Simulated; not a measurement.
# One crystal, many levels of theory: AsP (honeycomb bilayer), part 2 of 2

Aim: the gap of AsP (honeycomb bilayer) at several levels of theory on one structure, with the time that each takes.

Density functionals, hybrids and G0W0, plane waves, PAW. Known limits of the many-body steps: finite bands, screening cutoff and k mesh; no spin-orbit coupling in G0W0.

So far. Step 4 (HSE06 on the 6×6×1 mesh): Over mesh and listed points the gap is 1.114 eV, from k = (0.067, 0.067, 0.000) to k = (0.350, 0.000, 0.000). The least direct gap found is 2.102 eV, at k = (0.250, 0.000, 0.000). On the 6×6×1 mesh alone the same run gives 1.223 eV, so that mesh misses an edge of HSE06: 1.223 − 1.114 = +0.109 eV. HSE06 against PBE: 1.114 − 0.547 = +0.567 eV, with the same mesh, files and cutoff, and both edges at the same k points. The program's warnings for this run: metallic iterate.

In doubt: masses and optical values from hybrid runs of this build are listed as unsure (step 6), which bears on the screening that GW takes from such a start.

## 6. G0W0@HSE06, 6×6×1 mesh, 240 empty bands, screening to 45 eV

This step: G0W0 on HSE06, plane waves, PAW.

input.yaml reads:

```yaml
crystal:
  lattice:
    - [3.4392873884, 0.0, 0.0]
    - [-1.7196436942, 2.9785102493, 0.0]
    - [0.0, 0.0, 34.2]
  atoms:
    - { symbol: P, position: [0.3333333333, 0.6666666667, 0.4578310758] }
    - { symbol: As, position: [0.6666666667, 0.3333333333, 0.4192374731] }
    - { symbol: P, position: [0.0, 0.0, 0.5807625269] }
    - { symbol: As, position: [0.6666666667, 0.3333333333, 0.5422908274] }
  periodic: [true, true, false]
kpoints:
  mp_grid: { grid: [6, 6, 1] }
hamiltonian:
  xc: hse06
scf:
  occupations: { method: fixed }
gw:
  n_empty_bands: 240
  ecut_chi: 45
  qp_bands: [v2, c2]
  qp_kpoints: band_edges
  screening: { model: contour_deformation }
```

Launch:

```bash
dft run input.yaml --threads 4 --pin off --max-ram 17510MiB --backend cpu --events-out ev --progress --plain --runs-dir out
```

Numbers of over 12 decimals in the logs are rounded to 6 here.

Log:

```text
[...]
Crystal: 4 atoms, lattice volume = 350.343 Å³
Basis set: ecut = 420 eV, 6823 PW (Γ)
Bands: 24, of which v1, the nominal top of the filled ones, is band 20 counted from 1 (19 counted from 0)
Symmetry: 6 space group operations
[...]
k-points: 7 of 36 (time reversal used)
[...]
SCF iter   1: F=—  HF=-11223.320010 eV  |F-HF|=—  |Δ(HF+E_count)|=         —  Δρ=1.38e-3  dr2=1.67e-1  ethr=1.77e-3  ⟨swp⟩=7.9  Hψ=790  notcnv=0
[...]
1    21     -3.0916    -8.7528    -3.3576   -12.6439  0.7739    -2.5551    -2.5582  root
     1    22     -2.5202    -8.6892    -3.3810   -12.6000  0.7760    -1.9850    -1.9904  root
[...]
6    19     -8.1193   -15.8799     2.2214   -13.7539  0.7251    -8.0246    -8.0240  root
     6    20     -7.8331   -16.1474     1.9268   -14.3330  0.7511    -7.7210    -7.7207  root
     6    21     -3.8847    -7.2544    -3.1154   -10.7435  0.7807    -3.5090    -3.5111  root
     6    22     -3.1988    -7.4623    -3.1948   -11.0586  0.7792    -2.7950    -2.7973  root
[key lines of the parts left out:]
Free energy (F): -11226.406736 eV
Fermi energy:    -5.372762 eV
```

Run time: 4.1 min. Hardware: 4 threads of Arm Neoverse V2, shared host; peak memory 4.6 GiB; 15 min of CPU time.

This step gave:

```
bands summed                                    : 260
plane waves in the screening matrix             : 211
G0W0 gap over the corrected points              : 1.654 eV
k of the valence top                            : 0, 0.1667, 0
k of the conduction bottom                      : 0, 0.3333, 0
starting gap on the mesh                        : 1.223 eV
Z at the valence top                            : 0.7723
Z at the conduction bottom                      : 0.7857
least direct G0W0 gap over the corrected points : 2.776 eV
```

Over 5 of 7 irreducible mesh points the G0W0 gap is 1.654 eV, from k = (0.000, 0.167, 0.000) to k = (0.000, 0.333, 0.000). The HSE06 gap of this run on the mesh is 1.223 eV. Other states bound it: the two that bound the G0W0 gap lie 1.238 eV apart in HSE06, so state for state the correction is 1.654 − 1.238 = +0.416 eV, while gap against gap it is 1.654 − 1.223 = +0.431 eV. G0W0@HSE06 against G0W0@PBE with 536 bands: 1.654 − 1.420 = +0.234 eV. The runs also differ in empty bands (516 and 240) and screening cutoff (eV) (75.0 and 45), so how much of this comes from the start alone is not known. The program's warnings for this run: metallic iterate.

## 7. The ladder

Each gap is the least one over the points named; times are wall times on shared hosts, not benchmarks. A G0W0 time includes the run's own self-consistent start. Runs with listed points see these and the mesh alone, so an edge that moves elsewhere is missed. Rows marked * are further runs, not shown as steps, whose inputs differ from the G0W0 step on the same start in the columns given; solver thresholds can differ too.

```tsv
level	mesh	files, cutoff	bands summed, screening	points	gap (eV)	valence top	conduction bottom	least direct gap (eV)	time
PBE	6×6×1	soft_2 PAW, 420 eV	-	mesh and path	0.547	(0.067, 0.067, 0.000)	(0.350, 0.000, 0.000)	1.459	3.6 s
PBE+SOC	6×6×1	soft_2 PAW, 420 eV	-	mesh and listed points	0.518	(0.067, 0.067, 0.000)	(0.350, 0.000, 0.000)	1.420	16 s
HSE06	6×6×1	soft_2 PAW, 420 eV	-	mesh and listed points	1.114	(0.067, 0.067, 0.000)	(0.350, 0.000, 0.000)	2.102	95 s
G0W0@PBE*	6×6×1	soft_2 PAW, 420 eV	228, 41 eV	6 of 7 irreducible mesh points	1.309	(0.000, 0.167, 0.000)	(0.000, 0.333, 0.000)	2.397	56 s
G0W0@PBE	6×6×1	soft_2 PAW, 420 eV	536, 75 eV	6 of 7 irreducible mesh points	1.420	(0.000, 0.167, 0.000)	(0.000, 0.333, 0.000)	2.485	5.3 min
G0W0@HSE06	6×6×1	soft_2 PAW, 420 eV	260, 45 eV	5 of 7 irreducible mesh points	1.654	(0.000, 0.167, 0.000)	(0.000, 0.333, 0.000)	2.776	4.1 min
```

## 8. Summary of results

```
PBE, over mesh and path                                          : 0.547 eV
PBE+SOC, over mesh and listed points                             : 0.518 eV
HSE06, over mesh and listed points                               : 1.114 eV
G0W0@PBE (536 bands, 6×6×1), over 6 of 7 irreducible mesh points : 1.420 eV
G0W0@HSE06, over 5 of 7 irreducible mesh points                  : 1.654 eV
known limits                                                     : finite bands, screening cutoff and k mesh; no spin-orbit coupling in G0W0
```

The rows run from 0.518 eV (PBE+SOC) to 1.654 eV (G0W0@HSE06). They differ in bands and screening cutoff of G0W0 and the points over which the gap was sought as well as in level, so only pairs that share these are like for like. PBE+SOC against PBE: 0.518 − 0.547 = −0.029 eV, with the same mesh, set of files (read in its fully relativistic form for the spin-orbit run) and cutoff, and both edges at the same k points. The spin-orbit run sees mesh and listed points alone, so its gap is an upper bound: the coupling can move an edge off these points, the more so as this crystal has no centre of inversion, and the change over the zone, its sign included where it is small, is not known. HSE06 against PBE: 1.114 − 0.547 = +0.567 eV, with the same mesh, files and cutoff, and both edges at the same k points. G0W0@PBE (536 bands, 6×6×1) moves the gap of its own start on the mesh by 1.420 − 0.655 = +0.765 eV, between the same two levels. Over mesh and path, PBE puts the valence top at k = (0.067, 0.067, 0.000) and conduction bottom at k = (0.350, 0.000, 0.000), where no G0W0 correction was computed. The G0W0 gap over the whole zone is therefore not known from this run; at its settings it can only be equal to or under the 1.420 eV found, and no correction is carried over from another point. For the start itself the gap is 0.547 eV over mesh and path and 0.655 eV on the mesh of the G0W0 run. G0W0@HSE06 moves the gap of its own start on the mesh by 1.654 − 1.223 = +0.431 eV, with other states at the edges (they lie 1.238 eV apart at the start). Over mesh and listed points, HSE06 puts the valence top at k = (0.067, 0.067, 0.000) and conduction bottom at k = (0.350, 0.000, 0.000), where no G0W0 correction was computed. The G0W0 gap over the whole zone is therefore not known from this run; at its settings it can only be equal to or under the 1.654 eV found, and no correction is carried over from another point. For the start itself the gap is 1.114 eV over mesh and listed points and 1.223 eV on the mesh of the G0W0 run. What spin-orbit coupling does to the G0W0 levels was not computed, so no sum with the G0W0 gap is formed. For G0W0@PBE: from 228 bands and 41 eV to 536 bands and 75 eV the gap moves by 1.420 − 1.309 = +0.111 eV; bands and screening cutoff rise together, so their parts are not told apart. Two runs can't test a law of convergence, so the limit is not known. The other G0W0 rows are shown at one basis each (260 bands), so their distance from the limit is not known here. For G0W0@HSE06: the program's warnings for this run: metallic iterate. The G0W0 runs are scalar-relativistic. No pair of G0W0 runs that differ in the mesh alone is shown (6×6×1 is a supercell whose nearest images lie 21 Å apart), so the error from the mesh is not known here. G0W0 is shown with one set of atomic data (soft_2 PAW), so the error from the files is not known here.

[Paths, hosts, dates, memory and timing lines, banners, echoed tables and standing remarks are left out of the program output.]

[Logs are printed without paths, hosts, clocks, repeated set-up lines and the standing remarks that a program may print on its own settings, such as how far it seeks lower states.]

[Runs of the session that timed out or met a known fault of the program may be left out.]

[Cells called generated may have been cut or substituted from an entry of the Crystallography Open Database or the Materials Project.]

[Hosts, paths, dates, database ids (printed as entryN), source tags and the programs' standing remarks are cut or masked in the printed files.]
